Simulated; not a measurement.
# Band gap of GeH (hydrogen-terminated (001) film, symmetric dihydride, 4 layers) from density functionals to GW

Wanted: a ladder of band gaps for GeH (hydrogen-terminated (001) film, symmetric dihydride, 4 layers), cheapest first.

Method: density functionals, hybrids and G0W0, plane waves, PAW.

Most raw output is cut from this account.

## (1) Starting point

The cell holds 8 atoms: 4 Ge and 4 H. Cell: a = 4.001 Å, b = 4.001 Å, c = 35.300 Å, α = 90.0°, β = 90.0°, γ = 90.0°. It derives from Ge. Vacuum lies along c.

The structure was relaxed with PBEsol (ions only). The runs that relaxed it are not among those shown. The Coulomb interaction is cut off across the vacuum.

## (2) PBEsol on the 6×6×1 mesh

Levels along a band path, at the cheap level, show where the edges lie and whether the meshes to come will hold them.

This step: DFT, PBEsol, plane waves, PAW; PAW set soft_1.

The input, input.yaml:

```yaml
crystal:
  lattice:
    - [4.000810168, 0.0, 0.0]
    - [0.0, 4.000810168, 0.0]
    - [0.0, 0.0, 35.3]
  atoms:
    - { symbol: Ge, position: [0.0, 0.0, 0.4410317727] }
    - { symbol: Ge, position: [1.0, 0.5, 0.4800650384] }
    - { symbol: Ge, position: [0.5, 0.5, 0.5199349616] }
    - { symbol: Ge, position: [0.5, 1.0, 0.5589682273] }
    - { symbol: H, position: [0.3043042595, 1.0, 0.4145219567] }
    - { symbol: H, position: [0.6956957405, 1.0, 0.4145219567] }
    - { symbol: H, position: [0.1956957405, 1.0, 0.5854780433] }
    - { symbol: H, position: [0.8043042595, 0.0, 0.5854780433] }
  periodic: [true, true, false]
kpoints:
  mp_grid: { grid: [6, 6, 1] }
  band_path:
    path: [[0, 0, 0], [0.5, 0, 0], [0.5, 0.5, 0], [0, 0.5, 0], [0, 0, 0]]
    npoints: 10
hamiltonian:
  xc: pbesol
  pseudopotentials: { kind: paw, paw: { folder: soft_1 }, xc_functional: pbe }
scf:
  occupations: { method: fermi_dirac, width: 0.02 }
  n_extra_bands: 6
output:
  eigenvalues: true
  write_density: true
  write_potential: true
  elf: true
  volumetric_format: npy
```

Launch:

```console
> dft run input.yaml --threads 3 --pin off --max-ram 92160MiB --backend cuda --events-out ev --progress --plain --runs-dir out --devices 1 --max-vram 13GiB
```

Wall time 19 s (1 × NVIDIA H100 80GB HBM3 (shared by 6 runs) with 3 threads of AMD EPYC 7R13 (Zen 3), shared host); peak memory 1.1 GiB.

This step gave:

- filled bands: 30
- gap: 1.891 eV
- valence top at: Γ
- conduction bottom at: Γ
- least direct gap: 1.891 eV
- cell height: 35.30 Å
- thickness between outer atoms: 6.035 Å
- ionisation potential (top face): 5.070 eV
- electron affinity (top face): 3.179 eV

The gap is direct, at Γ.

## (3) PBEsol+SOC on the 6×6×1 mesh

Spin-orbit coupling can split or shift the edges; a non-collinear run measures by how much.

This step: DFT, PBEsol with spin-orbit coupling, plane waves, PAW; PAW set soft_1.

input.yaml: that of step 2 with these lines changed.

```diff
@@ -18,15 +18,14 @@
   band_path:
-    path: [[0, 0, 0], [0.5, 0, 0], [0.5, 0.5, 0], [0, 0.5, 0], [0, 0, 0]]
-    npoints: 10
+    path: [[0.0, 0.0, 0.0], [0.5, 0.0, 0.0], [0.5, 0.5, 0.0], [0.0, 0.5, 0.0]]
+    npoints: 1
 hamiltonian:
   xc: pbesol
-  pseudopotentials: { kind: paw, paw: { folder: soft_1 }, xc_functional: pbe }
+  pseudopotentials: { kind: paw_fr, paw: { folder: soft_1 }, xc_functional: pbe }
 scf:
-  occupations: { method: fermi_dirac, width: 0.02 }
-  n_extra_bands: 6
+  occupations: { method: fixed }
+  n_extra_bands: 12
+magnetization:
+  noncollinear: true
+  spin_orbit: true
 output:
   eigenvalues: true
-  write_density: true
-  write_potential: true
-  elf: true
-  volumetric_format: npy
```

It took 11 s on 1 × NVIDIA H100 80GB HBM3 (shared by 6 runs) with 3 threads; peak memory 1.1 GiB; 15 s of CPU time.

Numbers from this step:

* gap: 1.827 eV
* valence top at: Γ
* conduction bottom at: Γ
* least direct gap: 1.827 eV
* cell height: 35.30 Å
* thickness between outer atoms: 6.035 Å
* ionisation potential (top face): 5.003 eV
* electron affinity (top face): 3.176 eV

The gap stands −0.06 eV against PBEsol.

## (4) HSE06 on the 6×6×1 mesh

HSE06 mixes in a quarter of exact exchange at short range. Exchange couples all pairs of k points, which makes a full band path dear, so levels are read on the mesh and at chosen points.

This step: DFT, HSE06, plane waves, PAW; PAW set soft_1.

input.yaml: that of step 3 with these lines changed.

```diff
@@ -21,10 +21,7 @@
 hamiltonian:
-  xc: pbesol
-  pseudopotentials: { kind: paw_fr, paw: { folder: soft_1 }, xc_functional: pbe }
+  xc: hse06
+  pseudopotentials: { kind: paw, paw: { folder: soft_1 } }
 scf:
   occupations: { method: fixed }
-  n_extra_bands: 12
-magnetization:
-  noncollinear: true
-  spin_orbit: true
+  n_extra_bands: 6
 output:
```

Elapsed: 57 s, on 1 × NVIDIA H100 80GB HBM3 (shared by 6 runs) with 3 threads; peak memory 1.9 GiB; 64 s of CPU time.

Numbers from this step:

- gap: 2.699 eV
- valence top at: Γ
- conduction bottom at: k = (0.333, 0.000, 0.000)
- least direct gap: 2.740 eV
- ionisation potential (top face): 5.469 eV
- electron affinity (top face): 2.769 eV

The gap stands +0.81 eV against PBEsol, and the conduction bottom moves to (0.333, 0.000, 0.000).

## (5) G0W0@PBEsol, 4×4×1 mesh, 833 empty bands, screening to 75 eV, PAW set soft_1 files

Now the one-shot GW correction: screening in the RPA, then the self-energy of the levels asked for. This step takes PAW set soft_1 files.

This step: G0W0 on PBEsol, plane waves, PAW; PAW set soft_1.

input.yaml: that of step 4 with these lines changed.

```diff
@@ -16,13 +16,14 @@
 kpoints:
-  mp_grid: { grid: [6, 6, 1] }
-  band_path:
-    path: [[0.0, 0.0, 0.0], [0.5, 0.0, 0.0], [0.5, 0.5, 0.0], [0.0, 0.5, 0.0]]
-    npoints: 1
+  mp_grid: { grid: [4, 4, 1] }
 hamiltonian:
-  xc: hse06
-  pseudopotentials: { kind: paw, paw: { folder: soft_1 } }
+  xc: pbesol
+  pseudopotentials: { kind: paw, paw: { folder: soft_1 }, xc_functional: pbe }
 scf:
   occupations: { method: fixed }
-  n_extra_bands: 6
-output:
-  eigenvalues: true
+  convergence: { dr2_threshold: 1.0e-10 }
+gw:
+  n_empty_bands: 833
+  ecut_chi: 75.0
+  qp_bands: [v2, c2]
+  qp_kpoints: band_edges
+  screening: { model: contour_deformation }
```

Elapsed: 40 s, on 1 × NVIDIA H100 80GB HBM3 (shared by 6 runs) with 3 threads; peak memory 3.6 GiB; 67 s of CPU time.

This step gave:

- bands summed: 863
- plane waves in the screening matrix: 797
- G0W0 gap on the mesh: 2.923 eV
- k of the valence top: 0, 0, 0
- k of the conduction bottom: 0, 0, 0
- starting gap on the mesh: 1.887 eV
- least direct G0W0 gap on the computed points: 2.923 eV

The gap on the mesh goes from 1.89 eV to 2.92 eV, a correction of +1.04 eV, though a band edge has moved to another state.

## (6) All levels together

Times are wall times on 1 × NVIDIA H100 80GB HBM3 (shared by 6 runs) with 3 threads of AMD EPYC 7R13 (Zen 3), shared host, good to a factor of about two. G0W0 rows are gaps on the mesh, lowered by the amount that the mesh misses the start's edges, a rough step that assumes the same correction there, and left as they are where G0W0 moved an edge. Each GW time includes its own self-consistent start, and the row with a band path holds that path's cost.

```csv
level,mesh,"empty bands, cutoff",gap (eV),least direct gap (eV),time
PBEsol,6×6×1,-,1.89,1.89,19 s
PBEsol+SOC,6×6×1,-,1.83,1.83,11 s
HSE06,6×6×1,-,2.70,2.74,57 s
G0W0@PBEsol,4×4×1,"833, 75 eV",2.92,-,40 s
```

## (7) Summary of results

```
PBEsol           : 1.89 eV
PBEsol+SOC       : 1.83 eV
HSE06            : 2.70 eV
G0W0@PBEsol      : 2.92 eV (863 bands)
how G0W0 is read : gap on the mesh, lowered by the amount that the mesh misses the start's edges, a rough step that assumes the same correction there
known limits     : not at the basis limit; coarse mesh for a sheet; no spin-orbit coupling
```

What this shows: The lowest rung within 0.25 eV of G0W0@PBEsol is HSE06 (2.70 eV). Of the functionals, HSE06 lies nearest G0W0@PBEsol (−0.22 eV). Spin-orbit coupling changes the PBEsol gap by −0.06 eV; only rows marked SOC hold it. G0W0 puts an edge on another state, which the coupling can shift by another amount. Bands and cutoff are finite, so the gap is not at the basis limit. The miss can reach some tenths of an eV and take either sign; the mesh is an error of its own. In a film the band edges may be surface states, so its gap need not approach the bulk's. At these cutoffs the gaps of films stand short of the band limit, often by tenths of an eV, while the trend with thickness is less touched. The mesh in the plane is coarse for a sheet; gap and any exciton binding can still move on denser ones.

[Paths, hosts, dates, memory and timing lines, banners, echoed tables and standing remarks are left out of the program output.]

[Logs are printed without paths, hosts, clocks, repeated set-up lines and the standing remarks that a program may print on its own settings, such as how far it seeks lower states.]

[Runs of the session that timed out or met a known fault of the program may be left out.]

[Cells called generated may have been cut or substituted from an entry of the Crystallography Open Database or the Materials Project.]

[Hosts, paths, dates, database ids (printed as entryN), source tags and the programs' standing remarks are cut or masked in the printed files.]
